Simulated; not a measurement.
# Gap series from Al(111) / 3.5 Å vacuum / Al(111)

Aim: how fast does the conductance fall with the vacuum gap, starting from Al(111) / 3.5 Å vacuum / Al(111)?

Method: plane-wave DFT, r2SCAN, PAW files; density and current solved under bias between two reservoirs (Landauer), atoms on ideal sites.

**1. Set-up**

The cell holds 22 atoms: 22 Al. Its edges and angles: a = 2.862 Å, b = 2.862 Å, c = 64.242 Å, α = 90.0°, β = 90.0°, γ = 120.0°. It derives from Al. Regions: left lead, 11 atoms (11 Al); right lead, 11 atoms (11 Al). Vacuum lies along c.

**2. Gap of 3.5 Å**

The density is solved on a 8×8 mesh with one point along the slab's normal, since vacuum closes the cell; the transmission takes a finer 18×18 mesh, because tunnelling weighs small parts of the zone. The current is taken at 300 K, and the energy step of 0.036 eV resolves that Fermi function; the density is filled with the wider smearing of 0.1 eV, which the coarser mesh needs. The outer part of each lead acts as a reservoir.

File input.yaml:

```yaml
crystal:
  lattice:
    - [2.862347037, 0.0, 0.0]
    - [-1.4311735185, 2.4788652485, 0.0]
    - [0.0, 0.0, 64.2419313834]
  atoms:
    - { symbol: Al, position: [0.0, 0.0, 0.1089631001] }
    - { symbol: Al, position: [0.3333333333, 0.6666666667, 0.1453427126] }
    - { symbol: Al, position: [0.6666666667, 0.3333333333, 0.1817223251] }
    - { symbol: Al, position: [0.0, 0.0, 0.2181019376] }
    - { symbol: Al, position: [0.3333333333, 0.6666666667, 0.2544815501] }
    - { symbol: Al, position: [0.6666666667, 0.3333333333, 0.2908611625] }
    - { symbol: Al, position: [0.0, 0.0, 0.327240775] }
    - { symbol: Al, position: [0.3333333333, 0.6666666667, 0.3636203875] }
    - { symbol: Al, position: [0.6666666667, 0.3333333333, 0.4] }
    - { symbol: Al, position: [0.0, 0.0, 0.4363796125] }
    - { symbol: Al, position: [0.3333333333, 0.6666666667, 0.472759225] }
    - { symbol: Al, position: [0.0, 0.0, 0.527240775] }
    - { symbol: Al, position: [0.3333333333, 0.6666666667, 0.5636203875] }
    - { symbol: Al, position: [0.6666666667, 0.3333333333, 0.6] }
    - { symbol: Al, position: [0.0, 0.0, 0.6363796125] }
    - { symbol: Al, position: [0.3333333333, 0.6666666667, 0.672759225] }
    - { symbol: Al, position: [0.6666666667, 0.3333333333, 0.7091388375] }
    - { symbol: Al, position: [0.0, 0.0, 0.7455184499] }
    - { symbol: Al, position: [0.3333333333, 0.6666666667, 0.7818980624] }
    - { symbol: Al, position: [0.6666666667, 0.3333333333, 0.8182776749] }
    - { symbol: Al, position: [0.0, 0.0, 0.8546572874] }
    - { symbol: Al, position: [0.3333333333, 0.6666666667, 0.8910368999] }
kpoints:
  mp_grid: { grid: [8, 8, 1] }
hamiltonian:
  xc: r2scan
scf:
  occupations: { method: fermi_dirac, width: 0.1 }
  max_iter: 80
output:
  current_voltage:
    leads: [[4, 5], [15, 16]]
    bias: [0.25, 0.5, 1.0]
    kmesh: [18, 18]
    de: 0.036
    electrode_ends: [10, 11]
  write_potential: true
  write_density: true
  volumetric_format: npy
  elf: true
```

On the command line:

```bash
dft run input.yaml --threads 8 --pin off --max-ram 14336MiB --backend cpu --events-out ev --progress --plain --runs-dir out
```

Numbers of over 12 decimals in the logs are rounded to 6 here.

The log of the run:

```text
Engine: dft, aarch64-unknown-linux-gnu
Pseudopotentials: kind: paw
Pseudopotential: Al, paw, valence charge 3, recommended cutoff 500 eV (meta_gga), Al.paw
Functional definition: r2SCAN
  parameter k0 = 0.174
  parameter k1 = 0.065
  parameter a1 = 4.9479
  exchange = r2scan_x(k0 = k0, k1 = k1, a1 = a1)
  correlation = r2scan_c
Crystal: 22 atoms, lattice volume = 455.820 Å³
Basis set: ecut = 500 eV, 11479 PW (Γ), exchange–correlation on 96×96×1920 points (64 copies of the dense FFT grid, shifted against one another)
Bands: 55, of which v1, the nominal top of the filled ones, is band 33 counted from 1 (32 counted from 0)
Symmetry: 12 space group operations
Space group: P-3m1 (ITA 164), of the structure as read, at distance tolerance 7.7e-5 Å
k-points: 10 of 64
Non-local potential: Al, projectors of the file, l = 0: 2, l = 1: 2, l = 2: 1
PAW form: soft (Blöchl's): semilocal exchange-correlation on the pseudo side does not see the compensation charge
PAW frozen core: Al, regenerated for the run's functional (the file was generated under x = pbe(κ = 0.804, μ = 0.219515), c = pbe(β = 0.066725))
PAW one-centre angular grid: Al, 302 points (default); XC on 160 Gauss nodes
Initial density: superposition of atomic densities (neutral atoms: chi_scale 0, normalization atom), corrected by the library's trained network
Initial wavefunctions: pseudopotential atomic-orbital guess
Functional: x = r2scan, c = r2scan; τ floored in thin density (d = 2e-4 eV/Å³)
SCF iter   1: F=—  HF=-11887.380268 eV  |F-HF|=—  |Δ(HF+E_count)|=         —  Δρ=3.44e-3  dr2=5.36e-1  dr2_τ=8.76e-2  ethr=1.77e-3  ⟨swp⟩=12.5  Hψ=3768  notcnv=0  defer=26
preconditioner: auto → LDOS  [metal: Δε(μ)=0.035 eV  Ē_g=7.559 eV  σ=0.100 eV  W_gap=0.09  n_scr=40 (ndim 8)  ℏωp=14.1 eV  f_vac=0.150  D(μ)=8.60/eV (n_scr^D=36)  β→1.0]
SCF iter   2: F=—  HF=-11887.528275 eV  |F-HF|=—  |Δ(HF+E_count)|=   1.48e-1  Δρ=1.06e-3  dr2=8.72e-3  dr2_τ=6.30e-5  ethr=8.13e-4  ⟨swp⟩=2.9  Hψ=816  notcnv=0  defer=74
SCF iter   3: F=—  HF=-11887.531724 eV  |F-HF|=—  |Δ(HF+E_count)|=   3.45e-3  Δρ=3.40e-4  dr2=9.02e-4  dr2_τ=3.31e-6  ethr=1.32e-5  ⟨swp⟩=2.2  Hψ=893  notcnv=0  defer=73
SCF iter   4: F=—  HF=-11887.531800 eV  |F-HF|=—  |Δ(HF+E_count)|=   7.57e-5  Δρ=9.25e-5  dr2=1.40e-4  dr2_τ=4.35e-7  ethr=1.37e-6  ⟨swp⟩=2.7  Hψ=947  notcnv=0  defer=73
SCF iter   5: F=—  HF=-11887.531795 eV  |F-HF|=—  |Δ(HF+E_count)|=   5.02e-6  Δρ=1.95e-5  dr2=4.92e-6  dr2_τ=2.06e-8  ethr=2.11e-7  ⟨swp⟩=2.3  Hψ=733  notcnv=0  defer=73
SCF iter   6: F=—  HF=-11887.531792 eV  |F-HF|=—  |Δ(HF+E_count)|=   3.33e-6  Δρ=5.47e-6  dr2=1.79e-7  dr2_τ=5.79e-10  ethr=7.46e-9  ⟨swp⟩=2.2  Hψ=825  notcnv=0  defer=73
SCF iter   7: F=-11887.531792 eV  HF=-11887.531792 eV  |F-HF|=3.20e-9  |Δ(HF+E_count)|=   1.76e-7  Δρ=1.24e-6  dr2=1.54e-8  dr2_τ=6.23e-11  ethr=1.52e-10  ⟨swp⟩=29.0  Hψ=3965  notcnv=0
SCF 1 converged in 7 iterations: F = -11887.531792 eV  dr2 = 1.54e-8
  greatest PAW one-centre occupation: 0.454 electrons in one spin orbital (limit 2), on the Al atom at site 21 (counted from 0), in its partial waves of l = 0
bias +0 V, iteration  1: dr2 1.36e-1 eV, mean Fermi level 5.5125 eV
bias +0 V, iteration  2: dr2 9.43e-4 eV, mean Fermi level 5.5079 eV
bias +0 V, iteration  3: dr2 3.26e-5 eV, mean Fermi level 5.5071 eV
bias +0 V, iteration  4: dr2 1.83e-6 eV, mean Fermi level 5.5070 eV
bias +0 V, iteration  5: dr2 1.65e-7 eV, mean Fermi level 5.5069 eV
bias +0 V, iteration  6: dr2 6.00e-9 eV, mean Fermi level 5.5069 eV
bias +0.25 V, iteration  1: dr2 1.23e1 eV, mean Fermi level 5.5085 eV
bias +0.25 V, iteration  2: dr2 3.63e-1 eV, mean Fermi level 5.5087 eV
bias +0.25 V, iteration  3: dr2 2.42e-3 eV, mean Fermi level 5.5084 eV
bias +0.25 V, iteration  4: dr2 1.79e-6 eV, mean Fermi level 5.5087 eV
bias +0.25 V, iteration  5: dr2 6.87e-6 eV, mean Fermi level 5.5087 eV
bias +0.25 V, iteration  6: dr2 1.58e-6 eV, mean Fermi level 5.5087 eV
bias +0.25 V, iteration  7: dr2 1.53e-7 eV, mean Fermi level 5.5087 eV
bias +0.25 V, iteration  8: dr2 6.68e-9 eV, mean Fermi level 5.5087 eV
bias +0.5 V, iteration  1: dr2 1.19e1 eV, mean Fermi level 5.5111 eV
bias +0.5 V, iteration  2: dr2 2.05e-1 eV, mean Fermi level 5.5116 eV
bias +0.5 V, iteration  3: dr2 1.24e-3 eV, mean Fermi level 5.5104 eV
bias +0.5 V, iteration  4: dr2 5.90e-5 eV, mean Fermi level 5.5112 eV
bias +0.5 V, iteration  5: dr2 8.03e-6 eV, mean Fermi level 5.5112 eV
bias +0.5 V, iteration  6: dr2 1.48e-6 eV, mean Fermi level 5.5113 eV
bias +0.5 V, iteration  7: dr2 3.30e-8 eV, mean Fermi level 5.5113 eV
bias +1 V, iteration  1: dr2 5.46e1 eV, mean Fermi level 5.5196 eV
bias +1 V, iteration  2: dr2 1.77e0 eV, mean Fermi level 5.5169 eV
bias +1 V, iteration  3: dr2 2.49e-2 eV, mean Fermi level 5.5128 eV
bias +1 V, iteration  4: dr2 3.93e-4 eV, mean Fermi level 5.5143 eV
bias +1 V, iteration  5: dr2 4.83e-5 eV, mean Fermi level 5.5144 eV
bias +1 V, iteration  6: dr2 8.05e-6 eV, mean Fermi level 5.5147 eV
bias +1 V, iteration  7: dr2 4.00e-7 eV, mean Fermi level 5.5147 eV
bias +1 V, iteration  8: dr2 3.81e-8 eV, mean Fermi level 5.5147 eV
transmission: 117 of 1147 steps passed
transmission: 241 of 1147 steps passed
[...]
transmission: 1147 of 1147 steps passed
WARN: The output density's exchange-correlation potential varies sharply where the density is thin. Do not read a vacuum level from v_tot or v_xc, or from such a field of the output density. On a cell that repeats whose density bears no net charge and no dipole along the vacuum's axis use v_es (v_loc + v_h of the components); under efield.dipole_correction with no amplitude use v_es + v_field, which holds any externa [...]
SCF converged after 7 iterations
Free energy (F): -11887.531792 eV
Harris-Foulkes:  -11887.531792 eV  (|F-HF|=3.20e-9)
Internal energy: -11887.253310 eV  (E = F + TS)
E sigma→0 (E₀):  -11887.392551 eV
Entropy (-TS):   -0.278482 eV (-12.658 meV/atom)
Fermi energy:    5.502698 eV
--- Per-component energies (eV) ---
  E_band       = 63.237580
  E_kinetic    = 496.691418
  E_local      = -17659.357478  (includes V_loc(G=0)·N_el)
  E_nonlocal   = 210.263849
  E_hartree    = 8869.670574
  E_xc         = -801.587207
  E_vxc        = -676.933209  (∫ρ·V_xc dr)
  E_paw        = -10406.774110  (= ΣΔE_a)
  E_vpaw       = -73.456117  (= ΣTr[D̂ρ^β])
  E_aug_tail   = -0.000017  (compensation charges beyond the density's cutoff)
  E_vtau       = 26.694308  (kinetic-family band-sum trace: ∫τ·v_τ [+ j·A + Jᵃ·Aᵃ] dr)
  E_ewald      = 7405.162039
  E_core_change = -1.322377  (= ΣΔE_core)
  E_smearing   = -0.278482  (= −TS)
  E_closure    = -0.000000  (closes the sum)
  Σ components = -11887.531792   (vs F -11887.531792, Δ=0.00e0)
--- Band table (eV; the first three rows and the last of 10) ---
  k-point 0: bands = [... 29 lower, 5.4706, 6.4079, 6.9267, 7.8273, 8.3594, 9.0742, 9.5766, 9.7814, ... 18 higher]
  k-point 1: bands = [... 29 lower, 5.8293, 6.7599, 7.2735, 8.1655, 8.6920, 9.4123, 9.9049, 10.1225, ... 18 higher]
  k-point 2: bands = [... 29 lower, 6.6999, 7.2996, 7.5144, 7.8117, 7.9695, 8.2095, 8.2290, 8.3413, ... 18 higher]
  k-point 9: bands = [... 29 lower, 4.1477, 4.2632, 4.3055, 4.3578, 4.4077, 4.5876, 4.5891, 4.8273, ... 18 higher]
--- Current–voltage curve ---
  leads      : [4, 5] from 7.00 to 30.37 and [15, 16] from 33.87 to 57.24 Å, reservoirs outside 21.87 and 42.37
  electrodes : end at 30.37 and 33.87 Å
  density    : 90 bands, filled at a thermal energy of 1.000e-1 eV; current at 300 K
  bias (V)   current (A)   every other point   every other energy   edges, levels   drop (V)   electrons moved   misfit (meV)   iterations
        +0      0.0000e0            0.0000e0             0.0000e0        0.0000e0     +0.000            0.00e0           14.2   6
     +0.25     1.1132e-5           1.0467e-5            1.1133e-5      1.3575e-10     +0.127           2.84e-3           21.6   8
      +0.5     2.2041e-5           2.1398e-5            2.2052e-5       1.2999e-9     +0.258           5.76e-3           29.9   7
        +1     4.4170e-5           4.3182e-5            4.4168e-5       3.0897e-9     +0.545           1.22e-2           43.7   8
  At 0 V the conductance is 4.5408e-5 S, 6.3997e14 S/m².
```

The job ended after 2.3 min (8 threads of Arm Neoverse V2, shared host; peak memory 4.5 GiB).

Numbers from this step:

```yaml
free_energy: -11887.5318 eV
energy_at_zero_smearing: -11887.3926 eV
fermi_energy: 5.503 eV
conductance_at_0_v: 6.40e14 S/m²
conductance_at_0_v_per_cell: 0.5861 G₀
current_at_0p25_v: 1.11e-5 A
voltage_drop_at_0p25_v: 0.1274 V
current_at_0p5_v: 2.20e-5 A
voltage_drop_at_0p5_v: 0.2582 V
current_at_1_v: 4.42e-5 A
voltage_drop_at_1_v: 0.5450 V
cell_area: 7.095 Å²
i_v_at_the_lowest_positive_bias_per_cell: 0.5747 G₀
```

Cell area 7.095 Å². Table of current through one cell, I by bias:

| bias (V) | current through one cell, I (μA) |
| --- | --- |
| 0.000 | 0 |
| 0.250 | 11.1 |
| 0.500 | 22.0 |
| 1.000 | 44.2 |

Curves for up to five of the biases; the window between the two Fermi levels is ±V/2. Transmission per spin, zone mean against energy, zero at the mean Fermi level; read off at these points:

| energy (eV) | 0 V | 0.25 V | 0.5 V | 1 V |
| --- | --- | --- | --- | --- |
| -0.792 | - | - | - | 0.551 |
| -0.684 | - | - | - | 0.571 |
| -0.576 | - | - | - | 0.554 |
| -0.468 | - | - | 0.590 | 0.570 |
| -0.324 | - | 0.584 | 0.577 | 0.554 |
| -0.252 | 0.606 | 0.594 | 0.579 | 0.590 |
| -0.216 | 0.593 | 0.575 | 0.572 | 0.598 |
| -0.108 | 0.554 | 0.556 | 0.559 | 0.572 |
| 0.000 | 0.590 | 0.566 | 0.558 | 0.543 |
| 0.036 | 0.590 | 0.577 | 0.554 | 0.552 |
| 0.108 | 0.593 | 0.582 | 0.570 | 0.555 |
| 0.180 | 0.601 | 0.601 | 0.585 | 0.558 |
| 0.216 | 0.593 | 0.589 | 0.587 | 0.557 |
| 0.324 | - | 0.604 | 0.604 | 0.580 |
| 0.468 | - | - | 0.622 | 0.599 |
| 0.576 | - | - | - | 0.617 |
| 0.684 | - | - | - | 0.643 |
| 0.792 | - | - | - | 0.663 |

Open channels of the leads at 0 V, zone mean against energy, zero at the Fermi level:

| energy (eV) | channels left | channels right |
| --- | --- | --- |
| -0.288 | 1.21 | 1.21 |
| -0.252 | 1.21 | 1.21 |
| -0.216 | 1.23 | 1.23 |
| -0.180 | 1.19 | 1.19 |
| -0.144 | 1.17 | 1.17 |
| -0.108 | 1.15 | 1.15 |
| -0.072 | 1.15 | 1.15 |
| -0.036 | 1.30 | 1.30 |
| 0.000 | 1.30 | 1.30 |
| 0.036 | 1.34 | 1.34 |
| 0.072 | 1.34 | 1.34 |
| 0.108 | 1.30 | 1.30 |
| 0.144 | 1.30 | 1.30 |
| 0.180 | 1.30 | 1.30 |
| 0.216 | 1.30 | 1.30 |
| 0.252 | 1.30 | 1.30 |
| 0.288 | 1.37 | 1.37 |

The Hartree potential energy less that at 0 V, planar mean by z:

| z (Å) | 0.25 V (eV) | 0.5 V (eV) | 1 V (eV) |
| --- | --- | --- | --- |
| 2 | 0.0343 | 0.0659 | 0.164 |
| 4 | 0.0807 | 0.159 | 0.358 |
| 6 | 0.122 | 0.237 | 0.493 |
| 8 | 0.125 | 0.246 | 0.502 |
| 10 | 0.122 | 0.239 | 0.483 |
| 12 | 0.118 | 0.231 | 0.466 |
| 14 | 0.110 | 0.213 | 0.429 |
| 16 | 0.0992 | 0.194 | 0.393 |
| 18 | 0.0877 | 0.176 | 0.360 |
| 20 | 0.0778 | 0.154 | 0.306 |
| 22 | 0.0676 | 0.139 | 0.288 |
| 24 | 0.0667 | 0.139 | 0.292 |
| 26 | 0.0598 | 0.124 | 0.256 |
| 28 | 0.0567 | 0.117 | 0.240 |
| 30 | 0.0626 | 0.126 | 0.246 |
| 32 | 0.00849 | 0.0142 | 0.0178 |
| 34 | -0.0575 | -0.115 | -0.247 |
| 36 | -0.0450 | -0.0882 | -0.190 |
| 38 | -0.0504 | -0.0993 | -0.212 |
| 40 | -0.0578 | -0.115 | -0.251 |
| 42 | -0.0579 | -0.114 | -0.248 |
| 44 | -0.0725 | -0.145 | -0.305 |
| 46 | -0.0748 | -0.146 | -0.308 |
| 48 | -0.0929 | -0.182 | -0.381 |
| 50 | -0.105 | -0.206 | -0.429 |
| 52 | -0.114 | -0.225 | -0.462 |
| 54 | -0.120 | -0.238 | -0.488 |
| 56 | -0.124 | -0.243 | -0.492 |
| 58 | -0.125 | -0.246 | -0.505 |
| 60 | -0.104 | -0.212 | -0.428 |
| 62 | -0.0625 | -0.129 | -0.248 |
| 64 | -0.0172 | -0.0374 | -0.0545 |

ELF in the ca plane at fractional y = 0.667, with atoms of Al within 0.2 Å of it. It is the smooth field of the valence electrons, not physical close to the nuclei.

Ten even steps from '0' (0.00) to '9' (0.72), each cell a mean:
```
88887666668887667678888766766789986310000000
88887666667887667678888766766789986310000000
77778887777777778887777778877778997420000000
65567888873126888886545788887422698631000000
53356888860103888875334678887211288641000000
53346888850103888875334678897212188641000000
64467888873115888886545788887412598631000000
76678887777677778887767788877778997521000000
```
Columns run along c (16.0 Å, from fractional 0.72 to 0.97 of the cell), rows up along a (2.9 Å). Atoms in or near the plane, at fractional coordinates: Al at (0.78, 0.33), Al at (0.89, 0.33).

Valence density in the ca plane at fractional y = 0.667, with atoms of Al within 0.2 Å of it. It is the smooth field of the valence electrons, not physical close to the nuclei.

Values in e/Å³, 5 rows by 16 columns, each cell a mean:
```
0.20 0.21 0.19 0.18 0.20 0.17 0.20 0.21 0.21 0.19 0.18 0.19 0.07 0.01 0.00 0.00
0.19 0.20 0.20 0.19 0.20 0.18 0.21 0.19 0.20 0.20 0.19 0.20 0.08 0.01 0.00 0.00
0.14 0.17 0.20 0.17 0.11 0.20 0.19 0.14 0.17 0.20 0.18 0.10 0.09 0.01 0.00 0.00
0.13 0.16 0.20 0.16 0.09 0.20 0.19 0.13 0.16 0.20 0.17 0.08 0.09 0.01 0.00 0.00
0.17 0.19 0.20 0.19 0.18 0.19 0.21 0.17 0.19 0.20 0.19 0.18 0.09 0.01 0.00 0.00
```
Columns run along c (16.0 Å, from fractional 0.72 to 0.97 of the cell), rows up along a (2.9 Å). Atoms in or near the plane, at fractional coordinates: Al at (0.78, 0.33), Al at (0.89, 0.33).

Electrostatic potential energy in the ca plane at fractional y = 0.667, with atoms of Al within 0.2 Å of it. With pseudopotentials it is smooth inside the atoms' cores, unlike the true potential.

Values in units of 1e0 eV, 5 rows by 16 columns, each cell a mean:
```
 2.1 -4.3 -1.8  5.4  4.1  4.4 -7.2  1.9 -4.0 -2.2  5.4  4.2  8.0  9.4  9.6  9.6
 3.8 -0.7  1.0  2.0 -2.8  4.3 -2.7  3.7 -0.4  0.7  2.2 -3.0  6.7  9.3  9.6  9.6
 7.0  5.5  5.4 -5.7 -8.3  2.4  4.9  6.9  5.6  5.4 -5.3 -8.3  2.2  9.1  9.6  9.6
 7.5  6.4  6.0 -6.1 -5.7  1.7  5.9  7.4  6.4  6.0 -5.9 -5.5  1.0  9.0  9.6  9.6
 5.0  1.8  2.8 -1.2 -7.6  3.9  0.5  4.9  2.0  2.6 -0.8 -7.9  5.4  9.3  9.6  9.6
```
Columns run along c (16.0 Å, from fractional 0.72 to 0.97 of the cell; values clipped at the 3rd and 97th percentile), rows up along a (2.9 Å). Atoms in or near the plane, at fractional coordinates: Al at (0.78, 0.33), Al at (0.89, 0.33).

I/V at 0.25 V is 0.5747 G0 per cell.

By hand: at 1 V the transmission averages 0.570 per spin between −V/2 and V/2, so I ≈ G0 T V = 7.748×10⁻⁵ S × 0.570 × 1 V = 4.4e-5 A, against 4.4e-5 A from the program's sum.

**3. Gap of 4.5 Å, plane to plane**

The electrodes are moved to 4.5 Å; the physical settings stay.

The cell differs from the one that the last finished run ended in (c 64.242 → 65.242 Å).

File input.yaml:

```yaml
crystal:
  lattice:
    - [2.862347037, 0.0, 0.0]
    - [-1.4311735185, 2.4788652485, 0.0]
    - [0.0, 0.0, 65.2419313834]
  atoms:
    - { symbol: Al, position: [0.0, 0.0, 0.107292961] }
    - { symbol: Al, position: [0.3333333333, 0.6666666667, 0.1431149626] }
    - { symbol: Al, position: [0.6666666667, 0.3333333333, 0.1789369642] }
    - { symbol: Al, position: [0.0, 0.0, 0.2147589658] }
    - { symbol: Al, position: [0.3333333333, 0.6666666667, 0.2505809673] }
    - { symbol: Al, position: [0.6666666667, 0.3333333333, 0.2864029689] }
    - { symbol: Al, position: [0.0, 0.0, 0.3222249705] }
    - { symbol: Al, position: [0.3333333333, 0.6666666667, 0.3580469721] }
    - { symbol: Al, position: [0.6666666667, 0.3333333333, 0.3938689737] }
    - { symbol: Al, position: [0.0, 0.0, 0.4296909752] }
    - { symbol: Al, position: [0.3333333333, 0.6666666667, 0.4655129768] }
    - { symbol: Al, position: [0.0, 0.0, 0.5344870232] }
    - { symbol: Al, position: [0.3333333333, 0.6666666667, 0.5703090248] }
    - { symbol: Al, position: [0.6666666667, 0.3333333333, 0.6061310263] }
    - { symbol: Al, position: [0.0, 0.0, 0.6419530279] }
    - { symbol: Al, position: [0.3333333333, 0.6666666667, 0.6777750295] }
    - { symbol: Al, position: [0.6666666667, 0.3333333333, 0.7135970311] }
    - { symbol: Al, position: [0.0, 0.0, 0.7494190327] }
    - { symbol: Al, position: [0.3333333333, 0.6666666667, 0.7852410342] }
    - { symbol: Al, position: [0.6666666667, 0.3333333333, 0.8210630358] }
    - { symbol: Al, position: [0.0, 0.0, 0.8568850374] }
    - { symbol: Al, position: [0.3333333333, 0.6666666667, 0.892707039] }
kpoints:
  mp_grid: { grid: [8, 8, 1] }
hamiltonian:
  xc: r2scan
scf:
  occupations: { method: fermi_dirac, width: 0.1 }
  max_iter: 80
output:
  current_voltage:
    leads: [[4, 5], [15, 16]]
    bias: [0.25, 0.5, 1.0]
    kmesh: [18, 18]
    de: 0.036
    electrode_ends: [10, 11]
  write_potential: true
  write_density: true
  volumetric_format: npy
```

The log of the run:

```text
[...]
Crystal: 22 atoms, lattice volume = 462.916 Å³
Basis set: ecut = 500 eV, 11661 PW (Γ), exchange–correlation on 96×96×1920 points (64 copies of the dense FFT grid, shifted against one another)
Bands: 55, of which v1, the nominal top of the filled ones, is band 33 counted from 1 (32 counted from 0)
Symmetry: 12 space group operations
[...]
k-points: 10 of 64
[...]
--- Current–voltage curve ---
[...]
electrodes : end at 30.37 and 34.87 Å
  density    : 91 bands, filled at a thermal energy of 1.000e-1 eV; current at 300 K
[...]
+0.5     5.8780e-6           5.6222e-6            5.8785e-6      4.0895e-10     +0.439           9.03e-3           20.9   8
        +1     1.2250e-5           1.2151e-5            1.2251e-5      2.1318e-10     +0.891           1.83e-2           19.6   8
  At 0 V the conductance is 1.1633e-5 S, 1.6396e14 S/m².
[key lines of the parts left out:]
SCF converged after 7 iterations
Free energy (F): -11887.341705 eV
Fermi energy:    5.347773 eV
```

It took 2.4 min on 8 threads; peak memory 4.4 GiB.

This step gave:

| Quantity | Value |
| --- | --- |
| free energy | -11887.3417 eV |
| energy at zero smearing | -11887.1977 eV |
| Fermi energy | 5.348 eV |
| conductance at 0 V | 1.64e14 S/m² |
| conductance at 0 V per cell | 0.1501 G₀ |
| current at 0.25 V | 2.86e-6 A |
| voltage drop at 0.25 V | 0.2176 V |
| current at 0.5 V | 5.88e-6 A |
| voltage drop at 0.5 V | 0.4387 V |
| current at 1 V | 1.23e-5 A |
| voltage drop at 1 V | 0.8906 V |
| I/V at the lowest positive bias, per cell | 0.1477 G₀ |

Cell area 7.095 Å². Current through one cell, I against bias:

| bias (V) | current through one cell, I (μA) |
| --- | --- |
| 0.000 | 0 |
| 0.250 | 2.86 |
| 0.500 | 5.88 |
| 1.000 | 12.3 |

I/V at 0.25 V is 0.1477 G0 per cell, against 0.5747 at 3.5 Å.

(Part 1 of 2 ends here.)

[Logs are printed without paths, hosts, clocks, repeated set-up lines and the standing remarks that a program may print on its own settings, such as how far it seeks lower states.]

[Hosts, paths, dates, database ids (printed as entryN), source tags and the programs' standing remarks are cut or masked in the printed files.]
